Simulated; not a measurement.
# One crystal, many levels of theory: Ge7H (hydrogen-terminated (111) film, 14 layers), part 2 of 2

Wanted: a ladder of band gaps for Ge7H (hydrogen-terminated (111) film, 14 layers), cheapest first.

Density functionals, hybrids and G0W0, plane waves, PAW. Known limits of the many-body steps: not at the basis limit; coarse mesh for a sheet; no spin-orbit coupling.

So far. Step 2 (PBEsol on the 6×6×1 mesh): The gap is direct, at Γ. Step 3 (PBEsol+SOC on the 6×6×1 mesh): The gap stands −0.10 eV against PBEsol.

### 4. HSE06 on the 6×6×1 mesh

The screened hybrid is the usual rung above semilocal functionals: a quarter of exact exchange, cut off beyond a few ångström.

This step: DFT, HSE06, plane waves, PAW; PAW set soft_1.

Contents of input.yaml:

```yaml
crystal:
  lattice:
    - [4.000810168, 0.0, 0.0]
    - [-2.000405084, 3.4648032412, 0.0]
    - [0.0, 0.0, 70.1]
  atoms:
    - { symbol: Ge, position: [0.3333333333, 0.6666666667, 0.3548034974] }
    - { symbol: Ge, position: [0.0, 0.0, 0.3659580372] }
    - { symbol: Ge, position: [0.0, 0.0, 0.4008319631] }
    - { symbol: Ge, position: [0.6666666667, 0.3333333333, 0.4125004126] }
    - { symbol: Ge, position: [0.6666666667, 0.3333333333, 0.4474867353] }
    - { symbol: Ge, position: [0.3333333333, 0.6666666667, 0.4591571003] }
    - { symbol: Ge, position: [0.3333333333, 0.6666666667, 0.4941634775] }
    - { symbol: Ge, position: [0.0, 0.0, 0.5058365225] }
    - { symbol: Ge, position: [0.0, 0.0, 0.5408428997] }
    - { symbol: Ge, position: [0.6666666667, 0.3333333333, 0.5525132647] }
    - { symbol: Ge, position: [0.6666666667, 0.3333333333, 0.5874995874] }
    - { symbol: Ge, position: [0.3333333333, 0.6666666667, 0.5991680369] }
    - { symbol: Ge, position: [0.3333333333, 0.6666666667, 0.6340419628] }
    - { symbol: Ge, position: [0.0, 0.0, 0.6451965026] }
    - { symbol: H, position: [0.3333333333, 0.6666666667, 0.3326506623] }
    - { symbol: H, position: [0.0, 0.0, 0.6673493377] }
  periodic: [true, true, false]
kpoints:
  mp_grid: { grid: [6, 6, 1] }
  band_path:
    path: [[0.0, 0.0, 0.0], [0.5, 0.0, 0.0], [0.3333333333, 0.3333333333, 0.0]]
    npoints: 1
hamiltonian:
  xc: hse06
  pseudopotentials: { kind: paw, paw: { folder: soft_1 } }
scf:
  occupations: { method: fixed }
  n_extra_bands: 9
output:
  eigenvalues: true
```

On the command line:

```console
$ dft run input.yaml --threads 3 --pin off --max-ram 92160MiB --backend cuda --events-out ev --progress --plain --runs-dir out --devices 1 --max-vram 13GiB
```

Numbers of over 12 decimals in the logs are rounded to 6 here.

The log of the run:

```text
[...]
GPUs: using 1 of 1 available (devices: 1).
[...]
davidson cushion auto → on  (no smearing: the cushion is to keep the highest requested band from converging to the state above it; pin scf.eigensolver.cushion to override)
[...]
GPU FFT provider: cuFFT
GPU libraries: cuBLAS 13.8.2, cuFFT 12.4.0, cuSOLVER 12.3.4
Crystal: 16 atoms, lattice volume = 971.728 Å³
Basis set: ecut = 420 eV, 19147 PW (Γ)
[...]
k-point 0: bands = [... 95 lower, -4.7962, -4.7962, -4.5737, -4.5737, -3.6478, -3.5532, -3.3978, -3.2966, ... 5 higher]
  k-point 1: bands = [... 95 lower, -5.6089, -5.3111, -5.2794, -5.0391, -2.5724, -2.2823, -2.2178, -2.1573, ... 5 higher]
  k-point 2: bands = [... 95 lower, -6.3948, -6.0483, -6.0326, -5.7973, -3.1856, -3.1242, -2.9042, -2.6867, ... 5 higher]
  k-point 6: bands = [... 95 lower, -7.4270, -7.1431, -7.1431, -7.1332, -2.2107, -2.1774, -2.1774, -1.5086, ... 5 higher]
  the weakly bound empty levels are not read free of the cell's end (exact_exchange)
[key lines of the parts left out:]
Free energy (F): -60173.392608 eV
Fermi energy:    -4.573657 eV
```

Elapsed: 3.2 min, on 1 × NVIDIA H100 80GB HBM3 (shared by 6 runs) with 3 threads of AMD EPYC 7R13 (Zen 3), shared host; peak memory 3.7 GiB.

This step gave:

| Item | Value |
| --- | --- |
| gap | 0.9259 eV |
| valence top at | Γ |
| conduction bottom at | Γ |
| least direct gap | 0.9259 eV |
| ionisation potential (top face) | 4.574 eV |
| electron affinity (top face) | 3.648 eV |

The gap stands +0.70 eV against PBEsol.

### 5. G0W0@PBEsol, 6×6×1 mesh, 1433 empty bands, screening to 75 eV, PAW set soft_1 files

G0W0 replaces the xc potential by the self-energy, built once from these orbitals. Only a window of levels is corrected, while the sums run over the empty bands that the input names. This step takes PAW set soft_1 files.

This step: G0W0 on PBEsol, plane waves, PAW; PAW set soft_1.

Changes to input.yaml since step 4:

```diff
@@ -25,12 +25,13 @@
   mp_grid: { grid: [6, 6, 1] }
-  band_path:
-    path: [[0.0, 0.0, 0.0], [0.5, 0.0, 0.0], [0.3333333333, 0.3333333333, 0.0]]
-    npoints: 1
 hamiltonian:
-  xc: hse06
-  pseudopotentials: { kind: paw, paw: { folder: soft_1 } }
+  xc: pbesol
+  pseudopotentials: { kind: paw, paw: { folder: soft_1 }, xc_functional: pbe }
 scf:
   occupations: { method: fixed }
-  n_extra_bands: 9
-output:
-  eigenvalues: true
+  convergence: { dr2_threshold: 1.0e-10 }
+gw:
+  n_empty_bands: 1433
+  ecut_chi: 75.0
+  qp_bands: [v4, c4]
+  qp_kpoints: band_edges
+  screening: { model: contour_deformation }
```

The log of the run:

```text
GPUs: using 1 of 1 available (devices: 1).
[...]
GPU FFT provider: cuFFT
GPU libraries: cuBLAS 13.8.2, cuFFT 12.4.0, cuSOLVER 12.3.4
Crystal: 16 atoms, lattice volume = 971.728 Å³
Basis set: ecut = 420 eV, 19147 PW (Γ)
Bands: 119, of which v1, the nominal top of the filled ones, is band 99 counted from 1 (98 counted from 0)
Symmetry: 12 space group operations
[...]
k-points: 7 of 36
[...]
0   103     -3.7306   -10.8591    -3.3845   -14.5946  0.7035    -3.3691    -3.3795  root
[...]
6   100     -2.5473    -7.8387    -3.8165   -11.8077  0.7193    -2.3918    -2.3948  root
     6   101     -2.5125    -7.8564    -3.8195   -11.8277  0.7186    -2.3577    -2.3607  root
     6   102     -2.5125    -7.8564    -3.8195   -11.8277  0.7186    -2.3577    -2.3607  root
     6   103     -1.8927    -7.7757    -4.0052   -11.9903  0.7738    -1.6505    -1.6833  root
[key lines of the parts left out:]
SCF converged after 15 iterations
Free energy (F): -59579.606264 eV
Fermi energy:    -4.228960 eV
```

The job ended after 2.3 min (1 × NVIDIA H100 80GB HBM3 (shared by 6 runs) with 3 threads; peak memory 8 GiB; 3.4 min of CPU time).

This step gave:

* bands summed: 1532
* plane waves in the screening matrix: 1401
* G0W0 gap on the mesh: 0.7198 eV
* k of the valence top: 0, 0, 0
* k of the conduction bottom: 0, 0, 0
* starting gap on the mesh: 0.2285 eV
* least direct G0W0 gap on the computed points: 0.7198 eV

The gap on the mesh goes from 0.23 eV to 0.72 eV, a correction of +0.49 eV. Between the two edge states, bare exchange in place of the xc potential would open the gap by 4.64 eV, and correlation takes back 4.15 eV.

### 6. Gap and cost by level

Times are wall times on 1 × NVIDIA H100 80GB HBM3 (shared by 6 runs) with 3 threads of AMD EPYC 7R13 (Zen 3), shared host, good to a factor of about two. G0W0 rows are gaps on the mesh, lowered by the amount that the mesh misses the start's edges, a rough step that assumes the same correction there, and left as they are where G0W0 moved an edge. Each GW time includes its own self-consistent start, and the row with a band path holds that path's cost.

```csv
level,mesh,"empty bands, cutoff",gap (eV),least direct gap (eV),time
PBEsol,6×6×1,-,0.23,0.23,13 s
PBEsol+SOC,6×6×1,-,0.13,0.13,19 s
HSE06,6×6×1,-,0.93,0.93,3.2 min
G0W0@PBEsol,6×6×1,"1433, 75 eV",0.72,-,2.3 min
```

### 7. Summary of results

```json
{
  "PBEsol": "0.23 eV",
  "PBEsol+SOC": "0.13 eV",
  "HSE06": "0.93 eV",
  "G0W0@PBEsol": "0.72 eV (1532 bands)",
  "how G0W0 is read": "gap on the mesh, lowered by the amount that the mesh misses the start's edges, a rough step that assumes the same correction there",
  "known limits": "not at the basis limit; coarse mesh for a sheet; no spin-orbit coupling"
}
```

What this shows: The lowest rung within 0.25 eV of G0W0@PBEsol is HSE06 (0.93 eV). Of the functionals, HSE06 lies nearest G0W0@PBEsol (+0.21 eV). Spin-orbit coupling changes the PBEsol gap by −0.10 eV; only rows marked SOC hold it. Bands and cutoff are finite, so the gap is not at the basis limit. The miss can reach some tenths of an eV and take either sign; the mesh is an error of its own. In a film the band edges may be surface states, so its gap need not approach the bulk's. At these cutoffs the gaps of films stand short of the band limit, often by tenths of an eV, while the trend with thickness is less touched. The mesh in the plane is coarse for a sheet; gap and any exciton binding can still move on denser ones.

[Paths, hosts, dates, memory and timing lines, banners, echoed tables and standing remarks are left out of the program output.]

[Logs are printed without paths, hosts, clocks, repeated set-up lines and the standing remarks that a program may print on its own settings, such as how far it seeks lower states.]

[Runs of the session that timed out or met a known fault of the program may be left out.]

[Cells called generated may have been cut or substituted from an entry of the Crystallography Open Database or the Materials Project.]

[Hosts, paths, dates, database ids (printed as entryN), source tags and the programs' standing remarks are cut or masked in the printed files.]
